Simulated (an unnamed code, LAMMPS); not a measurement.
# A ladder of settings on glassy 29Li2O-71TiO2 (mol %) (114 atoms), part 3 of 4

Aim: see how far forces, energy, pressure and gap of glassy 29Li2O-71TiO2 (mol %) (114 atoms) move when the settings change, and what each change costs. A setting counts as converged where the r.m.s. difference of forces stays under 1 % of the r.m.s. force.

unnamed code; Kohn-Sham DFT, PBE, PAW (set soft_2), plane waves.

The cell: 22 Li, 27 Ti and 65 O. The quench rate of 30 K/ps far exceeds what a furnace or splat quench reaches. The network of bonds at the start is that of the classical potential that made the cell. Only the Γ point is sampled, in a cell whose shortest periodic width is 11 Å.

So far. Step 6 (Dispersion D3(BJ)+ATM): Forces differ from the reference by 4.2 meV/Å r.m.s., 0.51 % of their size; the pressure by -2.8 GPa. Step 7 (JTH PAW set (1380 eV)): Forces differ from the reference by 17 meV/Å r.m.s., 2.0 % of their size; the pressure by +0.41 GPa. It took 43 s and 16 cycles; the reference's time can't be set against it, since the two runs asked for unlike analyses.

## 8. Accuracy high

The program's preset is set to high. The cutoff stays at 420 eV, so this doesn't test the plane-wave basis.

This step: Kohn-Sham DFT, PBE, PAW (set soft_2), plane waves (unnamed code).

Contents of input.yaml:

```yaml
crystal:
  lattice:
    - [10.83234, 0.0, 0.0]
    - [0.0, 10.83234, 0.0]
    - [0.0, 0.0, 10.83234]
  atoms:
    [... the 114 atom lines of step 3 ...]
kpoints:
  mp_grid: { grid: [1, 1, 1] }
hamiltonian:
  xc: pbe
scf:
  occupations: { method: fixed }
output:
  forces: true
  stress: true
  populations: true
  dos:
    method: { smearing: { sigma: 0.1 } }
    de: 0.1
    projected: { site_lists: { Li: [Li], O: [O], Ti: [Ti] } }
  eigenvalues: true
accuracy: high
```

Run with:

```console
$ dft run input.yaml --threads 8 --pin off --max-ram 15872MiB --backend cpu --events-out ev --progress --plain --runs-dir out
```

Numbers of over 12 decimals in the logs are rounded to 6 here.

Log:

```text
[...]
Crystal: 114 atoms, lattice volume = 1271.062 Å³
Basis set: ecut = 420 eV, 24837 PW (Γ), exchange–correlation on 180×180×180 points (8 copies of the dense FFT grid, shifted against one another)
Bands: 504, of which v1, the nominal top of the filled ones, is band 390 counted from 1 (389 counted from 0)
Symmetry: 1 space group operations
[...]
k-points: 1
[...]
SCF iter   1: F=—  HF=-109019.204249 eV  |F-HF|=—  |Δ(HF+E_count)|=         —  Δρ=4.25e-3  dr2=2.70e-1  ethr=1.77e-3  ⟨swp⟩=4.0  Hψ=1632  notcnv=0  defer=103
[...]
SCF iter  14: F=—  HF=-109019.164824 eV  |F-HF|=—  |Δ(HF+E_count)|=   1.31e-9  Δρ=4.27e-7  dr2=2.71e-9  ethr=1.47e-12  ⟨swp⟩=2.0  Hψ=660  notcnv=0
SCF iter  15: F=-109019.164824 eV  HF=-109019.164824 eV  |F-HF|=5.82e-11  |Δ(HF+E_count)|=  7.13e-10  Δρ=2.24e-7  dr2=7.43e-10  ethr=1.00e-12  ⟨swp⟩=3.0  Hψ=1285  notcnv=0
SCF 1 converged in 15 iterations: F = -109019.164824 eV  dr2 = 7.43e-10
[...]
SCF converged after 15 iterations
Free energy (F): -109019.164824 eV
[...]
Internal energy: -109019.164824 eV  (E = F + TS)
E sigma→0 (E₀):  -109019.164824 eV
Fermi energy:    6.286211 eV
[...]
Σ components = -109019.164824   (vs F -109019.164824, Δ=0.00e0)
--- Forces (eV/Å), atoms counted from 1 ---
  atom   1  Li    -0.19462880    -0.20754366    -0.04739261
  atom   2  Li    -0.15784013    -0.03954701    -0.06028319
  atom   3  Li    -0.21980398     0.04305477     0.27070892
  atom   4  Li     0.51684375    -0.36743848    -0.36286689
[...]
atom 114  O     -0.06752267     0.76222055     0.15631723
  max |Σ_I F_I| component: 6.36e-6 eV/Å
--- Stress (GPa, compression-positive) ---
        3.004320       1.313337      -1.612849
        1.313338       3.815508       0.707036
       -1.612849       0.707036       2.496481
  P = ⅓ Tr σ = 3.1054 GPa (31.054 kbar)
--- Band table (eV) ---
[...]
--- Löwdin populations: 114 sites ---
  site symbol       q [e]
     0     Li      2.2632
     1     Li      2.2798
     2     Li      2.2767
[...]
113      O      6.6949
  spilling = 0.004643 (of n_electrons = 780.000000)
```

Wall time 9.7 s (8 threads of Intel Xeon 6975P-C (Granite Rapids), shared host); peak memory 2.3 GiB; 68 s of CPU time.

Forces differ from the reference by 0.009 meV/Å r.m.s., 0.0011 % of their size, well within a tolerance of 1 %.

## 9. Support functions medium

The cell is solved in localised support functions. Besides, the program derives a nominal cutoff of 464 eV for this run, against the reference's 420.

This step: Kohn-Sham DFT, PBE, PAW (set soft_2), localised support functions (medium) (unnamed code).

input.yaml: that of step 8 with these lines changed.

```diff
@@ -13,2 +13,4 @@
   occupations: { method: fixed }
+  eigensolver: { kind: { support_functions: { accuracy: medium } } }
+  max_iter: 150
 output:
@@ -22,2 +24 @@
   eigenvalues: true
-accuracy: high
```

Log:

```text
Warning: scf.eigensolver.kind.support_functions: disabling space-group detection — the functions' gradient is summed over unrotated k-points, so no spatial operation reduces the k-mesh or symmetrises the density; time reversal is kept, so that k and −k are solved as one point where they differ and the mesh holds both, and exact exchange and, on two spinor components, a DFT+U term hold to it where the run has them: [...]
Warning: basis.ecutwfc = 464 eV, auto-derived: no grid that the accuracy of the support functions lays serves the files at the lower one that their records recommend; a deck with other species or settings can derive another value
settings of this run that can trade accuracy for cost: scf.eigensolver.kind.support_functions [...]
[...]
Crystal: 114 atoms, lattice volume = 1271.062 Å³
Basis set: ecut = 464 eV, 28671 PW (Γ), exchange–correlation on 160×160×160 points (8 copies of the dense FFT grid, shifted against one another)
Bands: 468, of which v1, the nominal top of the filled ones, is band 390 counted from 1 (389 counted from 0)
Symmetry: 1 space group operations
k-points: 1
[...]
SCF iter   1: F=—  HF=-109001.768521 eV  |F-HF|=—  |Δ(HF+E_count)|=         —  Δρ=6.31e-2  dr2=6.22e1  ethr=1.00e-1
[...]
SCF iter  16: F=—  HF=-109019.680825 eV  |F-HF|=—  |Δ(HF+E_count)|=   7.20e-4  Δρ=1.72e-5  dr2=6.02e-6  ethr=1.96e-9  κ⁻¹=6.3e-4(r=7)
SCF iter  17: F=-109019.681455 eV  HF=-109019.681456 eV  |F-HF|=8.41e-7  |Δ(HF+E_count)|=   6.31e-4  Δρ=8.76e-6  dr2=1.54e-6  ethr=7.72e-10
SCF 1 converged in 17 iterations: F = -109019.693994 eV  dr2 = 1.54e-6
[...]
output.dos: on the support functions the solved levels are converged up to 3.508 eV from the Fermi level, so that the curves end at 2.929 eV, below the run's highest bands: a larger scf.n_extra_bands or scf.max_iter (beside forces or a stress its default or more) can extend them
SCF converged after 17 iterations
[...]
Free energy (F): -109019.693994 eV
[...]
Internal energy: -109019.693994 eV  (E = F + TS)
E sigma→0 (E₀):  -109019.693994 eV
Fermi energy:    6.286036 eV
[...]
Σ components = -109019.693994   (vs F -109019.693994, Δ=0.00e0)
--- Forces (eV/Å), atoms counted from 1 ---
  atom   1  Li    -0.19464348    -0.20773800    -0.04773155
  atom   2  Li    -0.15764977    -0.04001995    -0.06080565
  atom   3  Li    -0.21946396     0.04310252     0.27035345
  atom   4  Li     0.51688051    -0.36698122    -0.36315426
[...]
atom 114  O     -0.06713872     0.76108716     0.15505092
  max |Σ_I F_I| component: 4.70e-3 eV/Å
--- Stress (GPa, compression-positive) ---
        2.988221       1.313324      -1.612782
        1.313326       3.801473       0.707904
       -1.612780       0.707902       2.482651
  P = ⅓ Tr σ = 3.0908 GPa (30.908 kbar)
--- Band table (eV) ---
[...]
--- Löwdin populations: 114 sites ---
  site symbol       q [e]
     0     Li      2.2633
     1     Li      2.2799
     2     Li      2.2768
[...]
113      O      6.6943
  spilling = 0.004666 (of n_electrons = 780.000000)
[...]
```

Wall time 72 s (8 threads); peak memory 3.7 GiB; 9 min of CPU time.

The program notes that the band table was not solved further than the SCF left it and it switched symmetry off.

Keys that differ from the reference: support_functions.accuracy = "medium" and scf.max_iter = 150.

Forces differ from the reference by 1.1 meV/Å r.m.s., 0.13 % of their size, well within a tolerance of 1 %; the energy by -4.6 meV/atom. It took 72 s and 17 cycles; the reference's time can't be set against it, since the two runs asked for unlike analyses.

## 10. Other settings

Changed here: scf.mixing.algorithm = "broyden", scf.mixing.beta = 0.5 and scf.n_extra_bands = 16.

This step: Kohn-Sham DFT, PBE, PAW (set soft_2), plane waves (unnamed code).

input.yaml, the sections that differ from step 9:

```yaml
scf:
  occupations: { method: fixed }
  n_extra_bands: 16
  mixing: { algorithm: broyden, beta: 0.5 }
output:
  forces: true
  stress: true
  populations: intrinsic
  dos:
    method: { smearing: { sigma: 0.15 } }
    de: 0.1
    projected: { site_lists: { Li: [Li], O: [O], Ti: [Ti] } }
  eigenvalues: true
# crystal, kpoints, hamiltonian: as in step 9
```

Log:

```text
[...]
Crystal: 114 atoms, lattice volume = 1271.062 Å³
Basis set: ecut = 420 eV, 24837 PW (Γ), exchange–correlation on 150×150×150 points (8 copies of the dense FFT grid, shifted against one another)
Bands: 406, of which v1, the nominal top of the filled ones, is band 390 counted from 1 (389 counted from 0)
Symmetry: 1 space group operations
[...]
k-points: 1
[...]
SCF iter   1: F=—  HF=-109019.207224 eV  |F-HF|=—  |Δ(HF+E_count)|=         —  Δρ=4.25e-3  dr2=2.71e-1  ethr=1.77e-3  ⟨swp⟩=3.0  Hψ=1470  notcnv=0  defer=10
[...]
SCF iter  11: F=—  HF=-109019.164824 eV  |F-HF|=—  |Δ(HF+E_count)|=   3.11e-7  Δρ=3.75e-6  dr2=1.81e-7  ethr=6.83e-11  ⟨swp⟩=2.0  Hψ=592  notcnv=0  defer=9  κ⁻¹=9.6e-6(r=8)
SCF iter  12: F=-109019.164824 eV  HF=-109019.164824 eV  |F-HF|=1.93e-8  |Δ(HF+E_count)|=   1.22e-7  Δρ=1.53e-6  dr2=3.35e-8  ethr=1.28e-11  ⟨swp⟩=12.0  Hψ=1514  notcnv=0
SCF 1 converged in 12 iterations: F = -109019.164824 eV  dr2 = 3.35e-8
[...]
SCF converged after 12 iterations
[...]
Free energy (F): -109019.164824 eV
[...]
Internal energy: -109019.164824 eV  (E = F + TS)
E sigma→0 (E₀):  -109019.164824 eV
Fermi energy:    6.286214 eV
[...]
Σ components = -109019.164824   (vs F -109019.164824, Δ=0.00e0)
--- Forces (eV/Å), atoms counted from 1 ---
  atom   1  Li    -0.19462918    -0.20753335    -0.04739531
  atom   2  Li    -0.15783506    -0.03955192    -0.06028725
  atom   3  Li    -0.21979402     0.04305220     0.27070802
  atom   4  Li     0.51685414    -0.36745473    -0.36286594
[...]
atom 114  O     -0.06752120     0.76222964     0.15631673
  max |Σ_I F_I| component: 4.09e-5 eV/Å
--- Stress (GPa, compression-positive) ---
        3.004326       1.313338      -1.612853
        1.313339       3.815520       0.707047
       -1.612853       0.707047       2.496494
  P = ⅓ Tr σ = 3.1054 GPa (31.054 kbar)
--- Band table (eV) ---
[...]
--- intrinsic populations: 114 sites ---
  site symbol       q [e]
     0     Li      2.2649
     1     Li      2.2787
     2     Li      2.2767
[...]
113      O      6.7369
  spilling = -0.000000 (of n_electrons = 780.000000)
```

Elapsed: 7.1 s, on 8 threads; peak memory 2 GiB.

Forces differ from the reference by 0.006 meV/Å r.m.s., 7.0e-4 % of their size, well within a tolerance of 1 %.

## 11. All settings compared

Differences are against the plane-wave reference (Kohn-Sham DFT, PBE, PAW (set soft_2), plane waves), whose r.m.s. force component is 0.818 eV/Å. Energies are set beside the reference only for runs with its functional, potentials and electron count. The program adds a Pulay correction for the finite basis to its stress, so pressure follows the cutoff otherwise than in a code without one. Times are for 8 threads of Intel Xeon 6975P-C (Granite Rapids), shared host. The reference's time includes ELF and grids, which some other runs skip.

```csv
run,"Δ force, r.m.s. (meV/Å)",share of r.m.s. force (%),Δ energy (meV/atom),Δ pressure (GPa),Δ gap (eV),cycles,time,host memory (GiB)
reference,-,-,-,-,-,12,11 s,2.1
functional HSE06,142,17.3,-,-5.67,1.47,26,2.7 min,5.4
cutoff 350 eV,11.6,1.42,51.4,-0.0941,-0.0048,12,6.5 s,1.8
dispersion D3(BJ)+ATM,4.21,0.514,-,-2.77,0,12,8.2 s,2.1
JTH PAW set (1380 eV),16.7,2.04,-,0.411,-0.004,16,43 s,11
accuracy high,0.009,0.0011,0,0,0,15,9.7 s,2.3
support functions medium,1.10,0.135,-4.64,-0.0147,-2.0e-4,17,72 s,3.7
"scf.mixing.algorithm = "broyden", scf.mixing.beta = 0.5 and scf.n_extra_bands = 16",0.006,7.0e-4,0,0,0,12,7.1 s,2.0
```

## 12. The reference in detail

With the settings judged, the reference run is read for its physics.

Neighbours are counted within 2.64 Å (O-Ti), 2.48 Å (O-Li).

Length of the force by element and coordination:

```
element  coordination  atoms  mean length of the force (eV/Å)  spread  least   most
     Li           all     22                            0.541   0.297  0.173   1.39
     Li             3      2                            0.484   0.196  0.288  0.680
     Li             4     14                            0.629   0.323  0.173   1.39
     Li             5      5                            0.368   0.124  0.184  0.568
     Li             6      1                            0.292       0  0.292  0.292
      O           all     65                             1.25   0.652  0.247   3.04
      O             2      4                             1.49   0.472  0.917   2.18
      O             3     30                             1.34   0.725  0.247   2.86
      O             4     22                             1.10   0.512  0.381   2.85
      O             5      9                             1.24   0.687  0.648   3.04
     Ti           all     27                             1.71   0.657  0.415   3.04
     Ti             4      3                            0.716   0.320  0.415   1.16
     Ti             5     18                             1.85   0.608  0.772   3.04
     Ti             6      6                             1.79   0.474   1.07   2.42
```

Löwdin charges by element and coordination (they lack the spilled electrons, 0.032 e an atom on average):

```
element  coordination  atoms  mean charge (e)  spread   least    most
     Li           all     22            0.723  0.0088   0.704   0.740
     Li             3      2            0.738  0.0015   0.737   0.740
     Li             4     14            0.725  0.0051   0.716   0.736
     Li             5      5            0.712  0.0055   0.704    0.72
     Li             6      1            0.718       0   0.718   0.718
      O           all     65           -0.736  0.0892   -1.05  -0.572
      O             2      4           -0.601  0.0179  -0.622  -0.572
      O             3     30           -0.696  0.0501  -0.794  -0.591
      O             4     22           -0.756  0.0541  -0.877  -0.670
      O             5      9           -0.881  0.0784   -1.05  -0.787
     Ti           all     27             1.32  0.0227    1.26    1.36
     Ti             4      3             1.29  0.0288    1.26    1.33
     Ti             5     18             1.32  0.0202    1.26    1.35
     Ti             6      6             1.33   0.014    1.31    1.36
```

Density of states as counts of states in windows of 1 eV (from the Fermi level), total and the larger projections:

```csv
from (eV),to (eV),total,O p,Ti d
-14,-6,0.0,0.0,0.0
-6,-5,3.3,2.3,0.7
-5,-4,79.7,56.3,19.0
-4,-3,96.1,73.1,18.3
-3,-2,80.7,67.2,10.0
-2,-1,82.8,74.3,5.9
-1,0,46.5,43.4,2.0
0,1,0.9,0.9,0.0
1,2,0.3,0.0,0.2
2,3,52.9,5.6,45.4
3,4,75.0,12.3,58.1
4,5,57.7,12.0,40.3
```

With fixed occupations the program's Fermi level is the highest filled level; weight inside the gap is the broadening of levels at its edges.

Between -26 and -14 eV lie 130 more states.

The stored curve holds about 520 of the 780 electrons; the rest, give or take the few that broadening carries across the Fermi level, lie in deeper levels below its range.

The levels nearest the highest filled one (over half full), pooled over k-points and spins:

```csv
level less the highest filled one (eV),occupation
-0.469,2
-0.427,2
-0.354,2
-0.281,2
-0.131,2
0,2
2.18,0
2.22,0
2.30,0
2.33,0
2.36,0
2.38,0
```

Valence density in the ac plane at fractional y = 0.164, with atoms of Li and Ti and O within 0.2 Å of it. It is the smooth field of the valence electrons, not physical close to the nuclei.

Ten steps, logarithmic in the rise over the least value, from '_' (0.0 e/Å³) to '@' (9.4 e/Å³), each cell a mean:
```
::----::....--++####++::::####==..::======::..____________..
............==##%%%%**--....::....::------::..______________
::....____..--**####++::..____..::--**##++::......______..::
==--::..____..------::..____....--**@@@@%%++----::::..::--==
##++--..________....______....::--**@@@@%%++======--::--++**
**==::..__________________..::::--==**##++--======--::::==**
--::..______________..::::..::::::::::::::::::--::::....::--
......____________::--====--::....................______....
::----::..______..--++****==::..__________________________..
++##**++::..____..::==++++==::..____________..::::::......--
##%%%%**--..______..::----::..____________..--++**++--::::==
**####++::..____..::::::::..______________::==##%%##++--::--
--==--::....__..::==****==::__________....::==**##**==--::::
......::**##==::==##@@%%**--..____..--++--..::--====--::....
......--##%%++::==##%%%%**--..____..--++--____..............
::::....--++::..::==++++==::..________..________________..::
::::::....::::::::::----::......________________..........::
==**++----==++==--::::----::::....____________..--====--::::
%%@@%%**==**##**==::::----==--::....::..____..::++####++--++
@@@@@@##==++##**==::::--==++==--::++%%##--__..::++####++==**
##%%##==----==--::....::--====--::++%%%%--____::--++++==::==
--====--::..............::::::::....==--..______..::::....::
==++**==::..__............----......::--::..______________::
==++**==::....::----::..--##%%++..::======::..____________..
```
Columns run along a (10.8 Å), rows up along c (10.8 Å). Atoms in or near the plane, at fractional coordinates: Li at (0.62, 0.15), Li at (0.46, 0.00), Li at (0.17, 0.40), Ti at (0.63, 0.82), Ti at (0.04, 0.19), O at (0.29, 0.93), O at (0.05, 0.55), O at (0.35, 0.41).

[end of part 3 of 4]

[Logs are printed without paths, hosts, clocks, repeated set-up lines and the standing remarks that a program may print on its own settings, such as how far it seeks lower states.]

[Hosts, paths, dates, database ids (printed as entryN), source tags and the programs' standing remarks are cut or masked in the printed files.]
